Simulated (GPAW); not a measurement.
# 1T-VSe2 monolayer in an electric field, part 2 of 2

Wanted: the out-of-plane polarisability of 1T-VSe2 monolayer.

GPAW 26.7.0; GPAW, PAW setups; layer in a repeated cell with vacuum, relaxation of atoms and in-plane cell (the session's first sound run).

So far, dipole along the normal (e·Å): step 2 (relaxing the atoms) -1.5e-4; step 3 (plane waves, PBE) 3.5e-4; step 4 (In a field) -0.0583.

### 5. Field on

Level of this step: GPAW, PAW setups; slab in vacuum (GPAW).

run.py

```python
import json
import numpy as np
from ase import Atoms
from gpaw import GPAW, PW
from gpaw.external import ConstantElectricField

slab = Atoms(
    ['Se', 'V', 'Se'],
    positions=[
        [1.67580, 0.96752, 9.00000],
        [0.00000, 0.00000, 10.57771],
        [-0.00000, 1.93505, 12.15542]],
    cell=[[3.35159, 0.0, 0.0], [-1.6758, 2.90256, 0.0], [0.0, 0.0, 21.1554]],
    pbc=[True, True, False],
    magmoms=[0.0, 1.0, 0.0])

slab.calc = GPAW(mode=PW(400), xc='PBE', kpts={'size': (12, 12, 1), 'gamma': True},
                 occupations={'name': 'fermi-dirac', 'width': 0.05}, nbands='160%',
                 convergence={'density': 1e-05}, maxiter=200,
                 poissonsolver={'dipolelayer': 'xy'},
                 external=ConstantElectricField(-0.1, [0, 0, 1]),
                 symmetry={'tolerance': 1e-3}, txt='slab.txt')
result = {}
energy = slab.get_potential_energy()
fermi = slab.calc.get_fermi_level()
v = slab.calc.get_electrostatic_potential().mean((0, 1)) - fermi
n = slab.calc.get_pseudo_density().mean((0, 1))
L = slab.cell[2, 2]
z = np.arange(len(v)) * L / len(v)
low, high = slab.positions[:, 2].min(), slab.positions[:, 2].max()
below, above = np.interp([low - 6.8, high + 6.8], z, v)
slopes = [np.interp(x, z, np.gradient(v, z)) for x in (low - 6.8, high + 6.8)]
eps = np.array([[slab.calc.get_eigenvalues(k, s) for k in range(len(slab.calc.get_ibz_k_points()))]
                for s in range(slab.calc.get_number_of_spins())]) - fermi
top, bottom = eps[eps < 0].max(), eps[eps > 0].min()
dipole = slab.get_dipole_moment()[2]
print(f'energy {energy:.4f} eV, Fermi level {fermi:.4f} eV, dipole {dipole:.5f} e A')
print(f'potential 6.8 A off the faces, from the Fermi level: lower {below:.4f} eV, upper {above:.4f} eV')
print(f'slope of the potential there: lower {slopes[0]:.5f}, upper {slopes[1]:.5f} eV/A')
print(f'nearest levels on the mesh: {top:.4f} and {bottom:.4f} eV')
print('magnetic moment', round(slab.get_magnetic_moment(), 3))
result.update(energy=energy, fermi=fermi, dipole=dipole, below=below, above=above, slopes=slopes, edges=[top, bottom],
              z=z.tolist(), v=v.tolist(), n=n.tolist(), positions=slab.positions.tolist(),
              forces=slab.get_forces(apply_constraint=False).tolist(), moments=slab.get_magnetic_moments().tolist())
json.dump(result, open('result.json', 'w'))
```

Command:

```sh
$ OMP_NUM_THREADS=1 OPENBLAS_NUM_THREADS=1 python run.py
```

What it wrote:

```text
energy -17.5403 eV, Fermi level -1.4947 eV, dipole -0.02915 e A
potential 6.8 A off the faces, from the Fermi level: lower 4.7311 eV, upper 5.2734 eV
slope of the potential there: lower -0.00001, upper 0.00001 eV/A
nearest levels on the mesh: -0.0125 and 0.0263 eV
magnetic moment 0.696
```

Wall time 4.4 min (1 thread of Arm Neoverse V1, shared host); peak memory 0.44 GiB.

Numbers from this step:

| Item | Value |
| --- | --- |
| dipole along the normal | -0.02915 e·Å |
| levels nearest the Fermi level on the mesh | -0.01254, 0.02626 eV from the Fermi level |
| site moments | -0.03827, 0.7101, -0.03859 μB |
| potential below the slab, the applied field's own ramp left out | 4.731 eV from the Fermi level |
| potential above the slab, the applied field's own ramp left out | 5.273 eV from the Fermi level |

Table of electrostatic potential energy of an electron (without an applied field's), less the Fermi level, planar mean by z:

```
z (Å)  electrostatic potential energy of an electron (without an applied field's), less the Fermi level, planar mean (eV)
  0.0                                                                                                                5.00
  0.5                                                                                                                4.73
  1.0                                                                                                                4.73
  1.5                                                                                                                4.73
  2.0                                                                                                                4.73
  2.5                                                                                                                4.73
  3.0                                                                                                                4.73
  3.5                                                                                                                4.73
  4.0                                                                                                                4.73
  4.5                                                                                                                4.73
  5.0                                                                                                                4.73
  5.5                                                                                                                4.73
  6.0                                                                                                                4.72
  6.5                                                                                                                4.70
  7.0                                                                                                                4.61
  7.5                                                                                                                4.16
  8.0                                                                                                                2.13
  8.5                                                                                                               -6.20
  9.0                                                                                                               -19.8
  9.5                                                                                                               -8.07
 10.0                                                                                                               -5.85
 10.5                                                                                                               -12.9
 11.0                                                                                                               -7.94
 11.5                                                                                                               -5.43
 12.0                                                                                                               -17.6
 12.5                                                                                                               -10.8
 13.0                                                                                                                1.03
 13.5                                                                                                                4.32
 14.0                                                                                                                5.06
 14.5                                                                                                                5.22
 15.0                                                                                                                5.26
 15.5                                                                                                                5.27
 16.0                                                                                                                5.27
 16.5                                                                                                                5.27
 17.0                                                                                                                5.27
 17.5                                                                                                                5.27
 18.0                                                                                                                5.27
 18.5                                                                                                                5.27
 19.0                                                                                                                5.27
 19.5                                                                                                                5.27
 20.0                                                                                                                5.27
 20.5                                                                                                                5.27
 21.0                                                                                                                5.12
```

The dipole is now -0.0292 e Å, against 3.5e-4 in the run without a field.

### 6. In a field

Edit run.py of step 5 so:

```diff
@@ -20,3 +20,3 @@
                  poissonsolver={'dipolelayer': 'xy'},
-                 external=ConstantElectricField(-0.1, [0, 0, 1]),
+                 external=ConstantElectricField(-0.05, [0, 0, 1]),
                  symmetry={'tolerance': 1e-3}, txt='slab.txt')
```

What it wrote:

```text
energy -17.5392 eV, Fermi level -1.4944 eV, dipole -0.01458 e A
potential 6.8 A off the faces, from the Fermi level: lower 4.8662 eV, upper 5.1373 eV
slope of the potential there: lower -0.00001, upper 0.00001 eV/A
nearest levels on the mesh: -0.0125 and 0.0263 eV
magnetic moment 0.696
```

The job ended after 4.4 min (1 thread; peak memory 0.44 GiB).

### 7. In a field

Edit run.py of step 6 so:

```diff
@@ -20,3 +20,3 @@
                  poissonsolver={'dipolelayer': 'xy'},
-                 external=ConstantElectricField(-0.05, [0, 0, 1]),
+                 external=ConstantElectricField(0.05, [0, 0, 1]),
                  symmetry={'tolerance': 1e-3}, txt='slab.txt')
```

What it wrote:

```text
energy -17.5392 eV, Fermi level -1.4944 eV, dipole 0.01458 e A
potential 6.8 A off the faces, from the Fermi level: lower 5.1373 eV, upper 4.8662 eV
slope of the potential there: lower -0.00001, upper 0.00001 eV/A
nearest levels on the mesh: -0.0125 and 0.0263 eV
magnetic moment 0.696
```

Run time: 4.4 min. Hardware: 1 thread; peak memory 0.44 GiB.

Table of electrostatic potential energy of an electron (without an applied field's), less the Fermi level, planar mean by z:

```csv
z (Å),"electrostatic potential energy of an electron (without an applied field's), less the Fermi level, planar mean (eV)"
0,5.00
1,5.14
2,5.14
3,5.14
4,5.14
5,5.14
6,5.13
7,5.00
8,2.49
9,-19.5
10,-5.77
11,-8.00
12,-17.8
13,0.690
14,4.66
15,4.86
16,4.87
17,4.87
18,4.87
19,4.87
20,4.87
21,4.94
```

### 8. In a field

Edit run.py of step 7 so:

```diff
@@ -20,3 +20,3 @@
                  poissonsolver={'dipolelayer': 'xy'},
-                 external=ConstantElectricField(0.05, [0, 0, 1]),
+                 external=ConstantElectricField(0.1, [0, 0, 1]),
                  symmetry={'tolerance': 1e-3}, txt='slab.txt')
```

What it wrote:

```text
energy -17.5403 eV, Fermi level -1.4947 eV, dipole 0.02915 e A
potential 6.8 A off the faces, from the Fermi level: lower 5.2734 eV, upper 4.7311 eV
slope of the potential there: lower -0.00001, upper 0.00001 eV/A
nearest levels on the mesh: -0.0125 and 0.0263 eV
magnetic moment 0.696
```

Elapsed: 4.4 min, on 1 thread; peak memory 0.44 GiB.

The dipole is now 0.0292 e Å, against 3.5e-4 in the run without a field.

### 9. In a field

Edit run.py of step 8 so:

```diff
@@ -20,3 +20,3 @@
                  poissonsolver={'dipolelayer': 'xy'},
-                 external=ConstantElectricField(0.1, [0, 0, 1]),
+                 external=ConstantElectricField(0.2, [0, 0, 1]),
                  symmetry={'tolerance': 1e-3}, txt='slab.txt')
```

What it wrote:

```text
energy -17.5447 eV, Fermi level -1.4961 eV, dipole 0.05831 e A
potential 6.8 A off the faces, from the Fermi level: lower 5.5466 eV, upper 4.4619 eV
slope of the potential there: lower -0.00001, upper 0.00001 eV/A
nearest levels on the mesh: -0.0125 and 0.0263 eV
magnetic moment 0.696
```

Elapsed: 4.4 min, on 1 thread; peak memory 0.44 GiB.

The dipole is now 0.0583 e Å, against 3.5e-4 in the run without a field.

### 10. In a field

Edit run.py of step 9 so:

```diff
@@ -20,3 +20,3 @@
                  poissonsolver={'dipolelayer': 'xy'},
-                 external=ConstantElectricField(0.2, [0, 0, 1]),
+                 external=ConstantElectricField(0.3, [0, 0, 1]),
                  symmetry={'tolerance': 1e-3}, txt='slab.txt')
```

What it wrote:

```text
energy -17.5520 eV, Fermi level -1.4984 eV, dipole 0.08749 e A
potential 6.8 A off the faces, from the Fermi level: lower 5.8213 eV, upper 4.1939 eV
slope of the potential there: lower -0.00001, upper 0.00001 eV/A
nearest levels on the mesh: -0.0125 and 0.0263 eV
magnetic moment 0.696
```

The job ended after 4.4 min (1 thread; peak memory 0.44 GiB).

The dipole is now 0.0875 e Å, against 3.5e-4 in the run without a field.

### 11. The series

The members are put on one axis.

This step: induced dipole against applied field (GPAW 26.7.0).

Dipole along the normal against field:

```csv
field (V/Å),dipole along the normal (e·Å)
-0.200,-0.0583
-0.100,-0.0292
-0.050,-0.0146
0.000,3.5e-4
0.050,0.0146
0.100,0.0292
0.200,0.0583
0.300,0.0875
```

### 12. A changed run

One more run, with changed settings.

This step: GPAW, PAW setups; slab in vacuum (GPAW 26.7.0).

Edit run.py of step 10 so:

```diff
@@ -4,3 +4,2 @@
 from gpaw import GPAW, PW
-from gpaw.external import ConstantElectricField
 
@@ -17,6 +16,5 @@
 slab.calc = GPAW(mode=PW(400), xc='PBE', kpts={'size': (12, 12, 1), 'gamma': True},
-                 occupations={'name': 'fermi-dirac', 'width': 0.05}, nbands='160%',
-                 convergence={'density': 1e-05}, maxiter=200,
+                 occupations={'name': 'fermi-dirac', 'width': 0.05}, nbands='100%',
+                 convergence={'density': 1e-05}, maxiter=50,
                  poissonsolver={'dipolelayer': 'xy'},
-                 external=ConstantElectricField(0.3, [0, 0, 1]),
                  symmetry={'tolerance': 1e-3}, txt='slab.txt')
```

What it wrote:

```text
energy -17.5389 eV, Fermi level -1.4943 eV, dipole 0.00035 e A
potential 6.8 A off the faces, from the Fermi level: lower 5.0034 eV, upper 4.9998 eV
slope of the potential there: lower -0.00001, upper 0.00001 eV/A
nearest levels on the mesh: -0.0131 and 0.0261 eV
magnetic moment 0.695
```

Run time: 68 s. Hardware: 1 thread; peak memory 0.23 GiB.

The run finished. A setting was moved off its sound value on purpose, so it serves as a test and not as the result.

The fault put into the input: too few bands (nbands = "100 % of the filled bands").

Side by side:

```
                    quantity  this run  sound run  difference
    upper work function (eV)    4.9998     4.9998      4.1e-5
    lower work function (eV)    5.0034     5.0034      4.1e-5
sum of the site moments (μB)   0.63273    0.63315     -4.2e-4
```

### 13. Summary of results

```json
{"work function, both faces": "5.00 eV", "dipole along the normal": "3.5e-4 e Å, near the numerical noise", "induced dipole per field": "0.292 e Å per V/Å", "out-of-plane polarisability per area, α/(ε0 A)": "5.42 Å"}
```

What this shows: The field induces 0.292 e Å per V/Å, a polarisable thickness α/(ε0 A) of 5.42 Å beside 3.16 Å between the outermost nuclei. A perfect conductor would give the distance between its two image planes; a dielectric of thickness t gives t(1 - 1/ε). The induced dipole is linear in the field over this range. The small printed dipole stands for a step of -6.4 meV from the lower to the upper face, and the probes find -3.6 meV; values this small are near the numerical noise of both. One magnetic start was tried; another order may lie lower. The layer's cell and atoms come from the relaxation; spin-orbit coupling and temperature are left out.

[Logs are printed without paths, hosts, clocks, repeated set-up lines and the standing remarks that a program may print on its own settings, such as how far it seeks lower states.]

[Hosts, paths, dates, database ids (printed as entryN), source tags and the programs' standing remarks are cut or masked in the printed files.]
